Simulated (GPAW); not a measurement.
# Quasiparticle gap of ZrSe2 (2H monolayer) in GPAW, part 2 of 2

How does a plane-wave GW calculation on ZrSe2 (2H monolayer) run from the first input to the gap?

GPAW 26.7.0; LDA and many-body steps on it, plane waves. Known limits of the many-body steps: not at the basis limit; no spin-orbit coupling.

So far. Step 4 (Bands along the symmetry lines): The gap is 0.655 eV, −0.028 eV from the run before at this level. Step 5 (Empty states on the mesh, 9×9×1 mesh, 280 bands): On this mesh the gap is 0.689 eV.

### Step 6. Screening and self-energy, 9×9×1 mesh, 125 bands, screening to 48 eV

Now the one-shot GW correction: screening in the RPA, then the self-energy of the levels asked for.

This step: G0W0 on LDA, plane waves, PAW.

File run.py:

```python
import json
import numpy as np
from gpaw.mpi import world
from gpaw.response.g0w0 import G0W0

gw = G0W0('full.gpw',
    filename='gw',
    kpts=[0, 2, 4, 5],
    bands=(10, 14),
    ecut=48,
    nbands=125,
    truncation='2D',
    integrate_gamma='sphere',
    q0_correction=True,
    frequencies={'type': 'nonlinear', 'domega0': 0.15, 'omega2': 15.0},
    eta=0.1,
    nblocksmax=True)
gw.calculate()
res = {mode: {k: v for k, v in r.items() if k != 'sigma_eskwn'}
       for mode, r in gw.all_results.items()}

if world.rank == 0:
    with open('result.json', 'w') as f:
        json.dump(res, f, default=lambda x: x.tolist())
```

Run with:

```bash
> mpirun -n 8 gpaw python run.py
```

Numbers of over 12 decimals in the logs are rounded to 6 here.

The log of the run:

```text
Using integrator: PointIntegrator
NonLinearFrequencyDescriptor(from 0.000 to 95.411 eV, 176 points)
Nonperiodic BCs:  [False False  True]
Using integrator: PointIntegrator
NonLinearFrequencyDescriptor(from 0.000 to 95.411 eV, 176 points)
Nonperiodic BCs:  [False False  True]
Applying analytical 2D correction to W:
    Evaluating Gamma point contribution to W on a 17x17x1 grid
  ___  _ _ _
 |   || | | |
 | | || | | |
 |__ ||_____|
 |___|

BZ k-points: Symmetries present (total): 12

  [... matrices ...]
81 k-points: 9 x 9 x 1 Monkhorst-Pack grid
12 k-points in the irreducible part of the Brillouin zone
       k-points in crystal coordinates                weights
   0:     0.00000000    0.00000000    0.00000000          1/81
   1:     0.11111111    0.00000000    0.00000000          6/81
   2:     0.22222222   -0.11111111    0.00000000          6/81
   3:     0.22222222    0.00000000    0.00000000          6/81
   4:     0.33333333   -0.11111111    0.00000000         12/81
   5:     0.33333333    0.00000000    0.00000000          6/81
   6:     0.33333333    0.33333333    0.00000000          2/81
   7:     0.44444444   -0.22222222    0.00000000          6/81
   8:     0.44444444   -0.11111111    0.00000000         12/81
   9:     0.44444444    0.00000000    0.00000000          6/81
          ...
  11:     0.44444444    0.44444444    0.00000000          6/81

Distributing spins, k-points and bands (1 x 4 x 4) over 1 process
Number of blocks: 8

Quasi particle states:
k-points (IBZ indices): [0, 2, 4, 5]
Band range: (10, 14)
  [... matrices ...]
Computational parameters:
Plane wave cut-off: 48 eV
Number of bands: 125
Coulomb cutoff: 2D
Broadening: 0.1 eV

fxc modes: GW
Kernel: RPA
Using full-frequency real axis integration
Summing all q:

Calculating screened Coulomb potential
2D Coulomb truncation
NonLinearFrequencyDescriptor(from 0.000 to 95.411 eV, 176 points)
Removing empty qpoint cache files...

Calculating chi0 body with:
    Ground state adapter containing:
    Number of spins: 1
    Number of kpoints: 81
    Number of irreducible kpoints: 12
    Number of completely occupied states: 12
    Number of partially occupied states: 12
    Occupied states memory: 4.449462890625 M / cpu

    Linear response parametrization:
    q_c: [0.0, 0.0, 0.0]
    Number of frequency points: 176
    Planewave cutoff: 48.0
    Number of bands: 125
    Number of planewaves: 113
    Broadening (eta): 0.1
    comm.size: 8
    kncomm.size: 1
    blockcomm.size: 8

    Memory estimate of potentially large arrays:
        chi0_wGG: 4.286469 M / cpu
Integrating chi0 body.

Symmetries of q_c:
    Direct symmetries (Uq -> q): 12
    Indirect symmetries (TUq -> q): 12
In total 24 allowed symmetries.

  [... matrices ...]
12 groups of equivalent kpoints. 85.185185% reduction.

Integral kind: spectral function
Integrating chi0 head and wings.

Symmetries of q_c:
    Direct symmetries (Uq -> q): 12
    Indirect symmetries (TUq -> q): 12
In total 24 allowed symmetries.

  [... matrices ...]
12 groups of equivalent kpoints. 85.185185% reduction.

Integral kind: spectral function wings

Calculating chi0 body with:
    Ground state adapter containing:
    Number of spins: 1
    Number of kpoints: 81
    Number of irreducible kpoints: 12
    Number of completely occupied states: 12
    Number of partially occupied states: 12
[... the further q-points ...]

Results:
f:      Occupation numbers
eps:     KS-eigenvalues [eV]
vxc:     KS vxc [eV]
exx:     Exact exchange [eV]
sigma:   Self-energies [eV]
dsigma:  Self-energy derivatives
Z:       Renormalization factors
qp:      QP-energies [eV]

k-point 0 (0): (0.000, 0.000, 0.000)                GW
band       f     eps     vxc     exx   sigma  dsigma       Z      qp
                                                                   GW
  10   1.000  -1.517 -16.421 -17.818   1.597  -0.415   0.707  -1.375
  11   1.000  -1.517 -16.421 -17.818   1.597  -0.415   0.707  -1.375
  12   0.000   0.631 -15.141  -9.517  -3.918  -0.486   0.673   1.779
  13   0.000   2.481 -16.905 -11.864  -3.159  -0.424   0.702   3.803

k-point 1 (2): (0.222, -0.111, 0.000)                GW
band       f     eps     vxc     exx   sigma  dsigma       Z      qp
                                                                   GW
  10   1.000  -2.230 -15.612 -17.218   1.668  -0.447   0.691  -2.188
  11   1.000  -1.286 -15.160 -17.217   1.864  -0.410   0.709  -1.422
  12   0.000   0.061 -15.420 -10.041  -3.657  -0.482   0.675   1.223
  13   0.000   2.142 -15.525 -10.044  -3.706  -0.402   0.713   3.408

k-point 2 (4): (0.333, -0.111, 0.000)                GW
band       f     eps     vxc     exx   sigma  dsigma       Z      qp
                                                                   GW
  10   1.000  -2.126 -15.332 -17.126   1.747  -0.443   0.693  -2.159
  11   1.000  -1.439 -15.214 -17.359   1.959  -0.426   0.701  -1.569
  12   0.000  -0.409 -15.054  -9.954  -3.432  -0.426   0.701   0.760
  13   0.000   2.096 -15.846 -10.068  -3.923  -0.396   0.716   3.425

k-point 3 (5): (0.333, 0.000, 0.000)                GW
band       f     eps     vxc     exx   sigma  dsigma       Z      qp
                                                                   GW
  10   1.000  -1.794 -15.748 -17.436   1.684  -0.423   0.703  -1.797
  11   1.000  -1.697 -14.956 -17.199   2.043  -0.450   0.690  -1.835
  12   0.000  -0.597 -14.354  -9.516  -3.307  -0.402   0.713   0.495
  13   0.000   2.310 -17.494 -11.168  -4.221  -0.450   0.690   3.762
```

Elapsed: 2.6 min, on 8 MPI ranks of Intel Xeon 6975P-C (Granite Rapids), shared host; peak memory 3.2 GiB; 20 min of CPU time.

Numbers from this step:

```yaml
g0w0_gap_on_the_mesh: 1.871 eV
least_direct_g0w0_gap_on_the_computed_points: 2.293 eV
z_at_the_valence_top: 0.7067
z_at_the_conduction_bottom: 0.7132
starting_gap_on_the_mesh: 0.6892 eV
k_of_the_valence_top: 0, 0, 0
k_of_the_conduction_bottom: 0.3333, 0, 0
```

The gap on the mesh goes from 0.69 eV to 1.87 eV, a correction of +1.18 eV.

Limits: finite bands, cutoff and mesh; no spin-orbit coupling. v1 is the top filled band, c1 the lowest empty one. The levels before and after the correction (eV, zero at the valence-band top of each column):

```csv
,conduction bottom,valence top
Kohn-Sham,0.69,0.00
G0W0,1.87,0.00
```

|  | level | energy (eV) |
| --- | --- | --- |
| Kohn-Sham | Γ v2-v1 | -0.231 |
| Kohn-Sham | Γ c1 | 1.917 |
| Kohn-Sham | Γ c2 | 3.767 |
| Kohn-Sham | (0.333 0 0) v2 | -0.508 |
| Kohn-Sham | (0.333 0 0) v1 | -0.411 |
| Kohn-Sham | (0.333 0 0) c1 | 0.689 |
| Kohn-Sham | (0.333 0 0) c2 | 3.596 |
| G0W0 | Γ v2-v1 | 0.000 |
| G0W0 | Γ c1 | 3.155 |
| G0W0 | Γ c2 | 5.178 |
| G0W0 | (0.333 0 0) v2 | -0.422 |
| G0W0 | (0.333 0 0) v1 | -0.459 |
| G0W0 | (0.333 0 0) c1 | 1.871 |
| G0W0 | (0.333 0 0) c2 | 5.137 |

### Step 7. Where the time went

Times are wall times on 8 MPI ranks of Intel Xeon 6975P-C (Granite Rapids), shared host, good to a factor of about two.

```
                          step     time  share  memory (GiB)
                    relaxation     57 s   18 %           1.7
                  ground state     14 s    4 %           1.3
bands along the symmetry lines     14 s    4 %           1.4
      empty states on the mesh     86 s   27 %           7.9
     screening and self-energy  2.6 min   47 %           3.2
```

### Step 8. Results

| Item | Value |
| --- | --- |
| LDA gap | 0.66 eV, indirect |
| G0W0 gap on the mesh | 1.87 eV |
| G0W0 gap over the zone (rigid shift) | 1.84 eV |
| GW settings | 9×9×1 mesh, 125 bands, screening to 48 eV, full frequency, Hilbert transform |
| known limits | not at the basis limit; no spin-orbit coupling |

In words: G0W0 moves the gap on the mesh from 0.69 eV to 1.87 eV (+1.18 eV), with Z of 0.71 and 0.71 at the edges. The mesh misses the band edges by 0.03 eV in all; a rigid shift gives 1.84 eV for the zone. The dearest step here is «screening and self-energy». Bands and cutoff are finite, so the gap is not at the basis limit. The miss can reach some tenths of an eV and take either sign; the mesh is an error of its own. These stock PAW sets were not made for GW; the filled d or f shell of Se lies in the frozen core, which bears on start and correction. The many-body steps are scalar-relativistic: spin-orbit coupling is not in them.

[Paths, hosts, dates, memory and timing lines, banners, echoed tables and standing remarks are left out of the program output.]

[Logs are printed without paths, hosts, clocks, repeated set-up lines and the standing remarks that a program may print on its own settings, such as how far it seeks lower states.]

[Runs of the session that timed out or met a known fault of the program may be left out.]

[Hosts, paths, dates, database ids (printed as entryN), source tags and the programs' standing remarks are cut or masked in the printed files.]
